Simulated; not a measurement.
# Scatterers in a linear Mg chain, part 2 of 4

Which defect blocks the current most, and in which spin?

DFT PBE, plane waves, PAW; relaxation of a chain's period (the session's first sound run).

So far. Step 2 (The relaxed wire): The cell's length comes to 3.097 Å with no moment. That is +18 % against the start, more than a small adjustment. Step 3 (The wire at its relaxed period): At the computed energy nearest the Fermi level there are 0 channels a spin, and the thermal average gives 3.8e-4 G₀; the gap is 0.48 eV.

## (4) Relaxing the junction

This step: DFT PBE, plane waves, PAW; relaxation of a junction in a chain, ends held.

System of this step: linear Mg chain, HH set into the chain. The cell holds 14 atoms: 12 Mg and 2 H. Its edges and angles: a = 7.500 Å, b = 7.500 Å, c = 38.657 Å, α = 90.0°, β = 90.0°, γ = 90.0°. Regions: held atoms, 7 atoms (7 Mg); free atoms, 7 atoms (5 Mg and 2 H). Vacuum lies along a and b. The structure's axis is c.

7 atoms at the defect are free to relax, while 7 stay where the perfect chain has them, so that the ends still repeat as a lead.

input.yaml reads:

```yaml
crystal:
  lattice:
    - [7.5, 0.0, 0.0]
    - [0.0, 7.5, 0.0]
    - [0.0, 0.0, 38.65687377]
  atoms:
    - { symbol: Mg, position: [0.5, 0.5, 0.0] }
    - { symbol: Mg, position: [0.5, 0.5, 0.080109672] }
    - { symbol: Mg, position: [0.5, 0.5, 0.160219344] }
    - { symbol: Mg, position: [0.5, 0.5, 0.240329016] }
    - { symbol: Mg, position: [0.5, 0.5, 0.320438688] }
    - { symbol: Mg, position: [0.5, 0.5, 0.40054836] }
    - { symbol: Mg, position: [0.5, 0.5, 0.480658032] }
    - { symbol: Mg, position: [0.5, 0.5, 0.59945164] }
    - { symbol: Mg, position: [0.5, 0.5, 0.679561312] }
    - { symbol: Mg, position: [0.5, 0.5, 0.759670984] }
    - { symbol: Mg, position: [0.5, 0.5, 0.839780656] }
    - { symbol: Mg, position: [0.5, 0.5, 0.919890328] }
    - { symbol: H, position: [0.5, 0.5, 0.522927358] }
    - { symbol: H, position: [0.5, 0.5, 0.544915686] }
kpoints:
  mp_grid: { grid: [1, 1, 2] }
scf:
  occupations: { method: fermi_dirac, width: 0.05 }
hamiltonian:
  xc: pbe
relax:
  constraints: [{ sites: [0, 1, 2, 3, 9, 10, 11] }]
  f_tol: 0.03
  max_steps: 40
```

Command:

```bash
dft run input.yaml --threads 4 --pin off --max-ram 8192MiB --backend cpu --events-out ev --progress --plain --runs-dir out
```

Numbers of over 12 decimals in the logs are rounded to 6 here.

Output:

```text
[...]
Crystal: 14 atoms, lattice volume = 2174.449 Å³
Basis set: ecut = 420 eV, 42513 PW (Γ), exchange–correlation on 108×108×540 points (8 copies of the dense FFT grid, shifted against one another)
Bands: 75, of which v1, the nominal top of the filled ones, is band 61 counted from 1 (60 counted from 0)
Symmetry: 8 space group operations
[...]
k-points: 2
[...]
SCF iter   1: F=—  HF=-23101.679138 eV  |F-HF|=—  |Δ(HF+E_count)|=         —  Δρ=2.27e-3  dr2=5.69e-1  ethr=1.77e-3  ⟨swp⟩=27.0  Hψ=1049  notcnv=0
[...]
SCF iter   6: F=-23101.629803 eV  HF=-23101.629808 eV  |F-HF|=5.39e-6  |Δ(HF+E_count)|=   5.85e-6  Δρ=6.04e-6  dr2=7.11e-6  ethr=1.84e-8  ⟨swp⟩=6.5  Hψ=444  notcnv=0
SCF 1 converged in 6 iterations: F = -23101.629803 eV  dr2 = 7.11e-6
[...]
relax step   1: F+E_penalty+E_count = -23101.62980251 eV  Δ(F+E_penalty+E_count) = +0.000e0 eV  max|allowed force component| = 2.524e0 eV/Å  Δτ_max = 0.0000 Å  (6 SCF iters, dr2 threshold 2.25e-5 eV, accepted)
[...]
SCF iter   5: F=-23102.030812 eV  HF=-23102.030824 eV  |F-HF|=1.24e-5  |Δ(HF+E_count)|=   4.00e-6  Δρ=1.76e-5  dr2=1.30e-5  ethr=8.20e-8  ⟨swp⟩=4.0  Hψ=557  notcnv=0
SCF 2 converged in 5 iterations: F = -23102.030812 eV  dr2 = 1.30e-5
relax step   2: F+E_penalty+E_count = -23102.03081197 eV  Δ(F+E_penalty+E_count) = -4.010e-1 eV  max|allowed force component| = 8.920e-1 eV/Å  Δτ_max = 0.1623 Å  (5 SCF iters, dr2 threshold 1.00e-4 eV, accepted)
SCF iter   1: F=—  HF=-23102.141270 eV  |F-HF|=—  |Δ(HF+E_count)|=         —  Δρ=1.78e-3  dr2=8.86e-2  ethr=7.17e-4  ⟨swp⟩=10.0  Hψ=376  notcnv=0
[...]
SCF iter   5: F=-23102.128515 eV  HF=-23102.128526 eV  |F-HF|=1.12e-5  |Δ(HF+E_count)|=   2.73e-6  Δρ=1.36e-5  dr2=1.15e-5  ethr=4.08e-8  ⟨swp⟩=6.0  Hψ=421  notcnv=0
SCF 3 converged in 5 iterations: F = -23102.128515 eV  dr2 = 1.15e-5
[...]
relax step   3: F+E_penalty+E_count = -23102.12851526 eV  Δ(F+E_penalty+E_count) = -9.770e-2 eV  max|allowed force component| = 5.652e-2 eV/Å  Δτ_max = 0.1514 Å  (5 SCF iters, dr2 threshold 4.97e-5 eV, accepted)
[... from here on, the SCF cycles and remarks between the steps are left out ...]
relax step   4: F+E_penalty+E_count = -23102.12903491 eV  Δ(F+E_penalty+E_count) = -5.196e-4 eV  max|allowed force component| = 4.192e-2 eV/Å  Δτ_max = 0.0096 Å  (6 SCF iters, accepted)
relax step   5: F+E_penalty+E_count = -23102.12975854 eV  Δ(F+E_penalty+E_count) = -7.236e-4 eV  max|allowed force component| = 3.554e-2 eV/Å  Δτ_max = 0.0176 Å  (6 SCF iters, accepted)
relax step   6: F+E_penalty+E_count = -23102.13199084 eV  Δ(F+E_penalty+E_count) = -2.232e-3 eV  max|allowed force component| = 5.790e-2 eV/Å  Δτ_max = 0.0445 Å  (7 SCF iters, accepted)
relax step   7: F+E_penalty+E_count = -23102.13413249 eV  Δ(F+E_penalty+E_count) = -2.142e-3 eV  max|allowed force component| = 9.098e-2 eV/Å  Δτ_max = 0.0222 Å  (4 SCF iters, dr2 threshold 2.41e-6 eV, accepted)
relax step   8: F+E_penalty+E_count = -23102.15412417 eV  Δ(F+E_penalty+E_count) = -1.999e-2 eV  max|allowed force component| = 2.351e-1 eV/Å  Δτ_max = 0.0826 Å  (5 SCF iters, dr2 threshold 8.28e-6 eV, accepted)
relax step   9: F+E_penalty+E_count = -23102.20182838 eV  Δ(F+E_penalty+E_count) = -4.770e-2 eV  max|allowed force component| = 4.167e-1 eV/Å  Δτ_max = 0.1950 Å  (8 SCF iters, dr2 threshold 5.53e-5 eV, accepted)
relax step  10: F+E_penalty+E_count = -23102.28672255 eV  Δ(F+E_penalty+E_count) = -8.489e-2 eV  max|allowed force component| = 1.985e-1 eV/Å  Δτ_max = 0.1844 Å  (7 SCF iters, dr2 threshold 1.00e-4 eV, accepted)
relax step  11: F+E_penalty+E_count = -23102.30942903 eV  Δ(F+E_penalty+E_count) = -2.271e-2 eV  max|allowed force component| = 3.811e-2 eV/Å  Δτ_max = 0.1054 Å  (6 SCF iters, dr2 threshold 8.94e-6 eV, accepted)
relax step  12: F+E_penalty+E_count = -23102.31063978 eV  Δ(F+E_penalty+E_count) = -1.211e-3 eV  max|allowed force component| = 8.592e-3 eV/Å  Δτ_max = 0.0336 Å  (7 SCF iters, accepted)
relax step  13: F+E_penalty+E_count = -23102.30551700 eV  Δ(F+E_penalty+E_count) = +5.123e-3 eV  max|allowed force component| = 1.696e-1 eV/Å  Δτ_max = 0.0427 Å  (8 SCF iters, rejected (line search))
SCF iter   1: F=—  HF=-23102.311411 eV  |F-HF|=—  |Δ(HF+E_count)|=         —  Δρ=3.79e-4  dr2=3.88e-3  ethr=3.16e-5  ⟨swp⟩=4.0  Hψ=289  notcnv=0
[...]
SCF iter   8: F=-23102.310652 eV  HF=-23102.310652 eV  |F-HF|=1.80e-8  |Δ(HF+E_count)|=   1.05e-8  Δρ=2.83e-7  dr2=2.12e-8  ethr=8.20e-11  ⟨swp⟩=5.5  Hψ=420  notcnv=0
SCF 14 converged in 8 iterations: F = -23102.310652 eV  dr2 = 2.12e-8
relax step  14: F+E_penalty+E_count = -23102.31065161 eV  Δ(F+E_penalty+E_count) = -1.184e-5 eV  max|allowed force component| = 1.580e-3 eV/Å  Δτ_max = 0.0026 Å  (8 SCF iters, accepted)
SCF converged after 8 iterations
Free energy (F): -23102.310652 eV
[...]
Internal energy: -23102.304464 eV  (E = F + TS)
E sigma→0 (E₀):  -23102.307558 eV
Entropy (-TS):   -0.006188 eV (-0.442 meV/atom)
Fermi energy:    -1.253016 eV
[...]
--- Forces (eV/Å), atoms counted from 1 ---
  atom   1  Mg     0.00000000     0.00000000    -0.00121285
  atom   2  Mg    -0.00000000     0.00000000     0.00326153
  atom   3  Mg     0.00000000     0.00000000     0.00490070
  atom   4  Mg     0.00000000     0.00000000    -0.30390766
  atom   5  Mg     0.00000000     0.00000000    -0.00158030
  atom   6  Mg     0.00000000     0.00000000     0.00106585
  atom   7  Mg     0.00000000     0.00000000    -0.00022968
  atom   8  Mg    -0.00000000     0.00000000    -0.00055628
  atom   9  Mg    -0.00000000     0.00000000    -0.00072079
  atom  10  Mg    -0.00000000     0.00000000     0.31666619
  atom  11  Mg    -0.00000000     0.00000000    -0.01084186
  atom  12  Mg     0.00000000     0.00000000    -0.00641625
  atom  13  H      0.00000000     0.00000000    -0.00030209
  atom  14  H     -0.00000000     0.00000000    -0.00011123
  max |Σ_I F_I| component: 1.53e-5 eV/Å
--- Relaxed structure (14 steps of the walk, 13 accepted, 0 SCFs on fresh bases) ---
  F+E_penalty+E_count = -23102.31065161 eV   max|allowed force component| = 1.580e-3 eV/Å
  atoms:
    - { symbol: Mg, position: [0.5, 0.5, 0.0] }
    - { symbol: Mg, position: [0.5, 0.5, 0.080110] }
    - { symbol: Mg, position: [0.5, 0.5, 0.160219] }
    - { symbol: Mg, position: [0.5, 0.5, 0.240329] }
    - { symbol: Mg, position: [0.5, 0.5, 0.316688] }
    - { symbol: Mg, position: [0.5, 0.5, 0.392734] }
    - { symbol: Mg, position: [0.5, 0.5, 0.467852] }
    - { symbol: Mg, position: [0.5, 0.5, 0.608508] }
    - { symbol: Mg, position: [0.5, 0.5, 0.683637] }
    - { symbol: Mg, position: [0.5, 0.5, 0.759670984] }
    - { symbol: Mg, position: [0.5, 0.5, 0.839780656] }
    - { symbol: Mg, position: [0.5, 0.5, 0.919890328] }
    - { symbol: H, position: [0.5, 0.5, 0.512374] }
    - { symbol: H, position: [0.5, 0.5, 0.563988] }
```

It took 50 s on 4 threads of AMD EPYC 7B13 (Zen 3), shared host; peak memory 2 GiB.

The steps of the relaxation:

```csv
step,energy less that of the first step (eV),largest force component (eV/Å)
1,0.0000,2.5240
2,-0.4010,0.8920
3,-0.4987,0.0565
4,-0.4992,0.0419
5,-0.5000,0.0355
6,-0.5022,0.0579
7,-0.5043,0.0910
8,-0.5243,0.2351
9,-0.5720,0.4167
10,-0.6569,0.1985
11,-0.6796,0.0381
12,-0.6808,0.0086
13,-0.6757,0.1696
14,-0.6808,0.0016
```

Relaxation step 13 was tried and not accepted.

Forces are held to the 8 operations that the run works with; a distortion that breaks them can't arise in this run.

The atoms that moved most (Å):

```csv
atom,dx,dy,dz,length
H14,0.000,0.000,0.737,0.737
Mg7,0.000,0.000,-0.495,0.495
H13,0.000,0.000,-0.408,0.408
Mg8,0.000,0.000,0.350,0.350
Mg6,0.000,0.000,-0.302,0.302
Mg9,0.000,0.000,0.158,0.158
Mg5,0.000,0.000,-0.145,0.145
```

This step gave:

| Item | Value |
| --- | --- |
| energy at zero smearing | -23102.3076 eV |

The largest force component on a free atom ends at 0.002 eV/Å, under the limit of 0.03. The first H ends nearest to Mg at 1.72 Å. 1 atom of the wire itself, hydrogen apart, moved by over 0.45 Å, up to 0.50 Å.

(Part 2 of 4 ends here.)

[Logs are printed without paths, hosts, clocks, repeated set-up lines and the standing remarks that a program may print on its own settings, such as how far it seeks lower states.]

[Hosts, paths, dates, database ids (printed as entryN), source tags and the programs' standing remarks are cut or masked in the printed files.]
